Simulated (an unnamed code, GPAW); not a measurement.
# Cutoff, mesh and smearing for N/W(100), part 2 of 3

How do cutoff, mesh, smearing and the dipole layer change the work function of N/W(100)?

GPAW 26.7.0 and the unnamed code; unnamed-code plane waves; slab in vacuum with a dipole correction, relaxation (the session's first sound run).

So far, upper work function (eV): step 2 (relaxation) 3.55.

### 3. The slab's potential

The work function is the vacuum plateau of the electrostatic potential less the Fermi level; a dipole layer lets the two faces have plateaus of their own.

This step: GPAW, PAW setups; slab in vacuum (GPAW 26.7.0).

run.py reads:

```python
import json
import numpy as np
from ase import Atoms
from gpaw import GPAW, PW

slab = Atoms(
    ['W', 'W', 'W', 'W', 'W', 'N'],
    positions=[
        [0.00000, 0.00000, 9.00000],
        [1.58000, 1.58000, 10.58000],
        [0.00000, -0.00000, 12.18833],
        [1.58000, 1.58000, 13.75992],
        [0.00000, -0.00000, 15.52800],
        [1.58000, 1.58000, 15.86344]],
    cell=[[3.16, 0.0, 0.0], [0.0, 3.16, 0.0], [0.0, 0.0, 24.98038]],
    pbc=[True, True, False])

slab.calc = GPAW(mode=PW(500), xc='PBE', kpts={'size': (10, 10, 1), 'gamma': True},
                 occupations={'name': 'fermi-dirac', 'width': 0.1}, nbands='140%',
                 convergence={'density': 1e-05}, maxiter=200,
                 poissonsolver={'dipolelayer': 'xy'},
                 symmetry={'tolerance': 1e-3}, txt='slab.txt')
result = {}
energy = slab.get_potential_energy()
fermi = slab.calc.get_fermi_level()
v = slab.calc.get_electrostatic_potential().mean((0, 1)) - fermi
n = slab.calc.get_pseudo_density().mean((0, 1))
L = slab.cell[2, 2]
z = np.arange(len(v)) * L / len(v)
low, high = slab.positions[:, 2].min(), slab.positions[:, 2].max()
below, above = np.interp([low - 6.8, high + 6.8], z, v)
slopes = [np.interp(x, z, np.gradient(v, z)) for x in (low - 6.8, high + 6.8)]
eps = np.array([[slab.calc.get_eigenvalues(k, s) for k in range(len(slab.calc.get_ibz_k_points()))]
                for s in range(slab.calc.get_number_of_spins())]) - fermi
top, bottom = eps[eps < 0].max(), eps[eps > 0].min()
dipole = slab.get_dipole_moment()[2]
print(f'energy {energy:.4f} eV, Fermi level {fermi:.4f} eV, dipole {dipole:.5f} e A')
print(f'potential 6.8 A off the faces, from the Fermi level: lower {below:.4f} eV, upper {above:.4f} eV')
print(f'slope of the potential there: lower {slopes[0]:.5f}, upper {slopes[1]:.5f} eV/A')
print(f'nearest levels on the mesh: {top:.4f} and {bottom:.4f} eV')
print('magnetic moment', round(slab.get_magnetic_moment(), 3))
result.update(energy=energy, fermi=fermi, dipole=dipole, below=below, above=above, slopes=slopes, edges=[top, bottom],
              z=z.tolist(), v=v.tolist(), n=n.tolist(), positions=slab.positions.tolist(),
              forces=slab.get_forces(apply_constraint=False).tolist(), moments=slab.get_magnetic_moments().tolist())
json.dump(result, open('result.json', 'w'))
```

The run is started by

```bash
> OMP_NUM_THREADS=1 OPENBLAS_NUM_THREADS=1 python run.py
```

What it wrote:

```text
energy -62.1941 eV, Fermi level 2.4886 eV, dipole 0.03499 e A
potential 6.8 A off the faces, from the Fermi level: lower 4.2000 eV, upper 3.5607 eV
slope of the potential there: lower -0.00043, upper 0.00002 eV/A
nearest levels on the mesh: -0.0019 and 0.0083 eV
magnetic moment 0.0
```

This step gave:

| Item | Value |
| --- | --- |
| dipole along the normal | 0.03499 e·Å |
| levels nearest the Fermi level on the mesh | -0.001871, 0.008310 eV from the Fermi level |
| upper work function | 3.561 eV |
| lower work function | 4.200 eV |

The electrostatic potential energy of an electron (without an applied field's), less the Fermi level, planar mean oscillates, so the rows of the table below give means over windows of 1.57 Å about each position, cut where the curve ends. Its maxima inside the range that stand out by 2 % of the span (Å: eV): 9.8: -8.52, 11.4: -8.60, 13.0: -9.24, 14.6: -6.65. Its minima: 9.0: -19.9, 10.5: -20.5, 12.2: -20.6, 13.8: -20.7, 15.7: -28.6.

Electrostatic potential energy of an electron (without an applied field's), less the Fermi level, planar mean against z; means over each step:

| z (Å) | electrostatic potential energy of an electron (without an applied field's), less the Fermi level, planar mean (eV) |
| --- | --- |
| 0.79 | 4.16 |
| 2.35 | 4.20 |
| 3.92 | 4.20 |
| 5.49 | 4.17 |
| 7.06 | 3.24 |
| 8.63 | -11.1 |
| 10.20 | -14.3 |
| 11.77 | -14.4 |
| 13.34 | -14.7 |
| 14.91 | -14.6 |
| 16.48 | -7.71 |
| 18.05 | 3.37 |
| 19.62 | 3.55 |
| 21.19 | 3.56 |
| 22.76 | 3.56 |
| 24.33 | 3.59 |

The pseudo valence density, planar mean oscillates, so the rows of the table below give means over windows of 1.57 Å about each position, cut where the curve ends. Its maxima inside the range that stand out by 2 % of the span (Å: e/Å³): 9.1: 1.32, 10.5: 1.36, 12.2: 1.37, 13.7: 1.33, 15.5: 1.66. Its minima: 9.8: 0.532, 11.5: 0.514, 13.0: 0.528, 14.6: 0.437.

Pseudo valence density, planar mean against z; means over each step:

z (Å), pseudo valence density, planar mean (e/Å³) and a bar:
```
     3.92       0.00 
     5.49       0.00 
     7.06       0.03 #
     8.63       0.72 ########################
    10.20       0.88 ##############################
    11.77       0.88 ##############################
    13.34       0.88 ##############################
    14.91       0.87 ##############################
    16.48       0.52 ##################
    18.05       0.01 
    19.62       0.00
```

Force by atom:

| atom | x (eV/Å) | y (eV/Å) | z (eV/Å) | size |
| --- | --- | --- | --- | --- |
| W1 | 0.00 | 0.00 | 1.47 | 1.47 |
| W2 | 0.00 | 0.00 | -1.46 | 1.46 |
| W3 | 0.00 | 0.00 | 0.01 | 0.01 |
| W4 | 0.00 | 0.00 | -0.04 | 0.04 |
| W5 | 0.00 | 0.00 | -0.02 | 0.02 |
| N6 | 0.00 | 0.00 | 0.08 | 0.08 |

The potential is flat to 4.3e-4 eV/Å where it is read, so the vacuum is wide enough. The geometry is the other program's minimum; here the largest force on a free atom is 0.083 eV/Å.

### 4. Cutoff 200

The cutoff limits how sharply the smooth valence waves can vary, which tells mostly near the atoms.

run.py: that of step 3 with these lines changed.

```diff
@@ -17,3 +17,3 @@
 
-slab.calc = GPAW(mode=PW(500), xc='PBE', kpts={'size': (10, 10, 1), 'gamma': True},
+slab.calc = GPAW(mode=PW(200), xc='PBE', kpts={'size': (10, 10, 1), 'gamma': True},
                  occupations={'name': 'fermi-dirac', 'width': 0.1}, nbands='140%',
```

What it wrote:

```text
energy -48.7202 eV, Fermi level 2.5305 eV, dipole 0.03307 e A
potential 6.8 A off the faces, from the Fermi level: lower 4.2229 eV, upper 3.6454 eV
slope of the potential there: lower -0.00007, upper 0.00286 eV/A
nearest levels on the mesh: -0.0404 and 0.0043 eV
magnetic moment 0.0
```

The run finished. A setting was moved off its sound value on purpose, so it serves as a test and not as the result.

The fault put into the input: a cutoff under that of the base run: the energy of the cell lies 13 eV from the base value (ecut = 200).

Side by side:

| quantity | this run | sound run | difference |
| --- | --- | --- | --- |
| dipole along the normal (e·Å) | 0.033068 | 0.034985 | -0.00192 |
| upper work function (eV) | 3.6454 | 3.5607 | 0.0848 |
| lower work function (eV) | 4.2229 | 4.2000 | 0.0229 |

One result that differs is the dipole along the normal, 0.0331 e·Å against 0.0350 e·Å.

### 5. Cutoff 300

The cutoff limits how sharply the smooth valence waves can vary, which tells mostly near the atoms.

run.py: that of step 4 with these lines changed.

```diff
@@ -17,3 +17,3 @@
 
-slab.calc = GPAW(mode=PW(200), xc='PBE', kpts={'size': (10, 10, 1), 'gamma': True},
+slab.calc = GPAW(mode=PW(300), xc='PBE', kpts={'size': (10, 10, 1), 'gamma': True},
                  occupations={'name': 'fermi-dirac', 'width': 0.1}, nbands='140%',
```

What it wrote:

```text
energy -57.2627 eV, Fermi level 2.5042 eV, dipole 0.03452 e A
potential 6.8 A off the faces, from the Fermi level: lower 4.2092 eV, upper 3.5813 eV
slope of the potential there: lower -0.00080, upper 0.00094 eV/A
nearest levels on the mesh: -0.0317 and 0.0038 eV
magnetic moment 0.0
```

The run finished. A setting was moved off its sound value on purpose, so it serves as a test and not as the result.

The fault put into the input: a cutoff under that of the base run: the energy of the cell lies 4.9 eV from the base value (ecut = 300).

The two runs compared:

| quantity | this run | sound run | difference |
| --- | --- | --- | --- |
| dipole along the normal (e·Å) | 0.034520 | 0.034985 | -4.7e-4 |
| upper work function (eV) | 3.5813 | 3.5607 | 0.0206 |
| lower work function (eV) | 4.2092 | 4.2000 | 0.00918 |

### 6. Cutoff 700: ecut = 700

The cutoff limits how sharply the smooth valence waves can vary, which tells mostly near the atoms.

run.py: that of step 5 with these lines changed.

```diff
@@ -17,3 +17,3 @@
 
-slab.calc = GPAW(mode=PW(300), xc='PBE', kpts={'size': (10, 10, 1), 'gamma': True},
+slab.calc = GPAW(mode=PW(700), xc='PBE', kpts={'size': (10, 10, 1), 'gamma': True},
                  occupations={'name': 'fermi-dirac', 'width': 0.1}, nbands='140%',
```

What it wrote:

```text
energy -62.7453 eV, Fermi level 2.4876 eV, dipole 0.03527 e A
potential 6.8 A off the faces, from the Fermi level: lower 4.1973 eV, upper 3.5590 eV
slope of the potential there: lower -0.00013, upper 0.00009 eV/A
nearest levels on the mesh: -0.0026 and 0.0082 eV
magnetic moment 0.0
```

This step gave:

* dipole along the normal: 0.03527 e·Å
* levels nearest the Fermi level on the mesh: -0.002621, 0.008200 eV from the Fermi level
* upper work function: 3.559 eV
* lower work function: 4.197 eV

The electrostatic potential energy of an electron (without an applied field's), less the Fermi level, planar mean oscillates, so the rows of the table below give means over windows of 1.64 Å about each position, cut where the curve ends. Its maxima inside the range that stand out by 2 % of the span (Å: eV): 9.8: -8.54, 11.4: -8.60, 13.0: -9.23, 14.6: -6.67. Its minima: 9.0: -19.9, 10.5: -20.5, 12.2: -20.7, 13.7: -20.7, 15.7: -28.5.

Table of electrostatic potential energy of an electron (without an applied field's), less the Fermi level, planar mean by z; means over each step:

z (Å), electrostatic potential energy of an electron (without an applied field's), less the Fermi level, planar mean (eV) and a bar from the least value:
```
     0.82        4.2 ##############################
     2.46        4.2 ##############################
     4.10        4.2 ##############################
     5.74        4.1 ##############################
     7.38        2.2 ###########################
     9.02      -13.0 #######
    10.66      -14.2 #####
    12.30      -14.4 #####
    13.94      -13.8 ######
    15.58      -18.2 
    17.22        1.8 ###########################
    18.86        3.5 #############################
    20.50        3.6 #############################
    22.14        3.6 #############################
    23.78        3.6 #############################
```

The pseudo valence density, planar mean oscillates, so the rows of the table below give means over windows of 1.56 Å about each position, cut where the curve ends. Its maxima inside the range that stand out by 2 % of the span (Å: e/Å³): 9.1: 1.33, 10.6: 1.35, 12.2: 1.37, 13.7: 1.35, 15.6: 1.66. Its minima: 9.8: 0.535, 11.4: 0.502, 13.0: 0.528, 14.7: 0.441.

Pseudo valence density, planar mean against z; means over each step:

| z (Å) | pseudo valence density, planar mean (e/Å³) |
| --- | --- |
| 3.90 | 2.4e-5 |
| 5.46 | 7.6e-4 |
| 7.02 | 0.0228 |
| 8.58 | 0.697 |
| 10.14 | 0.885 |
| 11.70 | 0.870 |
| 13.26 | 0.883 |
| 14.82 | 0.827 |
| 16.38 | 0.619 |
| 17.94 | 0.00914 |
| 19.50 | 1.8e-4 |
| 21.06 | 6.8e-6 |

Force by atom:

| atom | x (eV/Å) | y (eV/Å) | z (eV/Å) | size |
| --- | --- | --- | --- | --- |
| W1 | 0.00 | 0.00 | 1.47 | 1.47 |
| W2 | 0.00 | 0.00 | -1.46 | 1.46 |
| W3 | 0.00 | 0.00 | 0.01 | 0.01 |
| W4 | 0.00 | 0.00 | 0.00 | 0.00 |
| W5 | 0.00 | 0.00 | 0.00 | 0.00 |
| N6 | 0.00 | 0.00 | -0.01 | 0.01 |

The upper face's work function is 3.559 eV, against 3.561 eV in the first plane-wave PBE run at this geometry.

### 7. K mesh 3×3

The mesh in the plane samples the bands: a metal's Fermi level needs it dense, and band edges must lie on it.

run.py: that of step 6 with these lines changed.

```diff
@@ -17,3 +17,3 @@
 
-slab.calc = GPAW(mode=PW(700), xc='PBE', kpts={'size': (10, 10, 1), 'gamma': True},
+slab.calc = GPAW(mode=PW(500), xc='PBE', kpts={'size': (3, 3, 1), 'gamma': True},
                  occupations={'name': 'fermi-dirac', 'width': 0.1}, nbands='140%',
```

What it wrote:

```text
energy -61.8315 eV, Fermi level 2.3883 eV, dipole 0.05862 e A
potential 6.8 A off the faces, from the Fermi level: lower 4.5323 eV, upper 3.4647 eV
slope of the potential there: lower -0.00038, upper -0.00006 eV/A
nearest levels on the mesh: -0.0032 and 0.0188 eV
magnetic moment 0.0
```

The run finished with changed settings (kpts = [3, 3]); it serves as a test.

The two runs compared:

| quantity | this run | sound run | difference |
| --- | --- | --- | --- |
| dipole along the normal (e·Å) | 0.058621 | 0.034985 | 0.0236 |
| upper work function (eV) | 3.4647 | 3.5607 | -0.0959 |
| lower work function (eV) | 4.5323 | 4.2000 | 0.332 |

One result that differs is the dipole along the normal, 0.0586 e·Å against 0.0350 e·Å.

### 8. K mesh 6×6

The mesh in the plane samples the bands: a metal's Fermi level needs it dense, and band edges must lie on it.

run.py: that of step 7 with these lines changed.

```diff
@@ -17,3 +17,3 @@
 
-slab.calc = GPAW(mode=PW(500), xc='PBE', kpts={'size': (3, 3, 1), 'gamma': True},
+slab.calc = GPAW(mode=PW(500), xc='PBE', kpts={'size': (6, 6, 1), 'gamma': True},
                  occupations={'name': 'fermi-dirac', 'width': 0.1}, nbands='140%',
```

What it wrote:

```text
energy -62.1858 eV, Fermi level 2.5080 eV, dipole 0.03064 e A
potential 6.8 A off the faces, from the Fermi level: lower 4.1493 eV, upper 3.5888 eV
slope of the potential there: lower -0.00043, upper 0.00004 eV/A
nearest levels on the mesh: -0.0056 and 0.0817 eV
magnetic moment 0.0
```

The run finished with changed settings (kpts = [6, 6]); it serves as a test.

The two runs compared:

| quantity | this run | sound run | difference |
| --- | --- | --- | --- |
| dipole along the normal (e·Å) | 0.030641 | 0.034985 | -0.00434 |
| upper work function (eV) | 3.5888 | 3.5607 | 0.0281 |
| lower work function (eV) | 4.1493 | 4.2000 | -0.0506 |

The two runs differ clearly in the dipole along the normal: 0.0306 e·Å against 0.0350 e·Å.

### 9. K mesh 15×15: kpts = [15, 15]

The mesh in the plane samples the bands: a metal's Fermi level needs it dense, and band edges must lie on it.

run.py: that of step 8 with these lines changed.

```diff
@@ -17,3 +17,3 @@
 
-slab.calc = GPAW(mode=PW(500), xc='PBE', kpts={'size': (6, 6, 1), 'gamma': True},
+slab.calc = GPAW(mode=PW(500), xc='PBE', kpts={'size': (15, 15, 1), 'gamma': True},
                  occupations={'name': 'fermi-dirac', 'width': 0.1}, nbands='140%',
```

What it wrote:

```text
energy -62.2002 eV, Fermi level 2.4920 eV, dipole 0.03418 e A
potential 6.8 A off the faces, from the Fermi level: lower 4.1863 eV, upper 3.5616 eV
slope of the potential there: lower -0.00043, upper 0.00002 eV/A
nearest levels on the mesh: -0.0012 and 0.0056 eV
magnetic moment 0.0
```

This step gave:

* dipole along the normal: 0.03418 e·Å
* levels nearest the Fermi level on the mesh: -0.001174, 0.005611 eV from the Fermi level
* upper work function: 3.562 eV
* lower work function: 4.186 eV

The electrostatic potential energy of an electron (without an applied field's), less the Fermi level, planar mean oscillates, so the rows of the table below give means over windows of 1.57 Å about each position, cut where the curve ends. Its maxima inside the range that stand out by 2 % of the span (Å: eV): 9.8: -8.52, 11.4: -8.60, 13.0: -9.24, 14.6: -6.64. Its minima: 9.0: -19.9, 10.5: -20.5, 12.2: -20.6, 13.8: -20.7, 15.7: -28.6.

The electrostatic potential energy of an electron (without an applied field's), less the Fermi level, planar mean by z; means over each step:

z (Å), electrostatic potential energy of an electron (without an applied field's), less the Fermi level, planar mean (eV) and a bar from the least value:
```
     0.79        4.1 ##############################
     2.35        4.2 ##############################
     3.92        4.2 ##############################
     5.49        4.2 ##############################
     7.06        3.2 ############################
     8.63      -11.1 ######
    10.20      -14.3 #
    11.77      -14.4 #
    13.34      -14.7 
    14.91      -14.6 
    16.48       -7.7 ###########
    18.05        3.4 #############################
    19.62        3.6 #############################
    21.19        3.6 #############################
    22.76        3.6 #############################
    24.33        3.6 #############################
```

The upper face's work function is 3.562 eV, against 3.561 eV in the first plane-wave PBE run at this geometry.

### 10. Scheme Methfessel-Paxton of order 0 (Gaussian), smearing 0.1

Smearing changes the occupations near the Fermi level, and with them the level itself. Smearing helps the SCF of a metal converge, but it blurs occupations at band edges near the Fermi level.

run.py: that of step 9 with these lines changed.

```diff
@@ -17,4 +17,4 @@
 
-slab.calc = GPAW(mode=PW(500), xc='PBE', kpts={'size': (15, 15, 1), 'gamma': True},
-                 occupations={'name': 'fermi-dirac', 'width': 0.1}, nbands='140%',
+slab.calc = GPAW(mode=PW(500), xc='PBE', kpts={'size': (10, 10, 1), 'gamma': True},
+                 occupations={'name': 'methfessel-paxton', 'width': 0.1}, nbands='140%',
                  convergence={'density': 1e-05}, maxiter=200,
```

What it wrote:

```text
energy -62.1873 eV, Fermi level 2.5061 eV, dipole 0.03748 e A
potential 6.8 A off the faces, from the Fermi level: lower 4.2041 eV, upper 3.5196 eV
slope of the potential there: lower -0.00042, upper 0.00001 eV/A
nearest levels on the mesh: -0.0068 and 0.0051 eV
magnetic moment 0.0
```

This step gave:

```yaml
dipole_along_the_normal: 0.03748 e·Å
levels_nearest_the_fermi_level_on_the_mesh: -0.006824, 0.005107 eV from the Fermi level
upper_work_function: 3.520 eV
lower_work_function: 4.204 eV
```

The upper face's work function is 3.520 eV, against 3.561 eV in the first plane-wave PBE run at this geometry.

(Part 2 of 3 ends here.)

[Logs are printed without paths, hosts, clocks, repeated set-up lines and the standing remarks that a program may print on its own settings, such as how far it seeks lower states.]

[Hosts, paths, dates, database ids (printed as entryN), source tags and the programs' standing remarks are cut or masked in the printed files.]
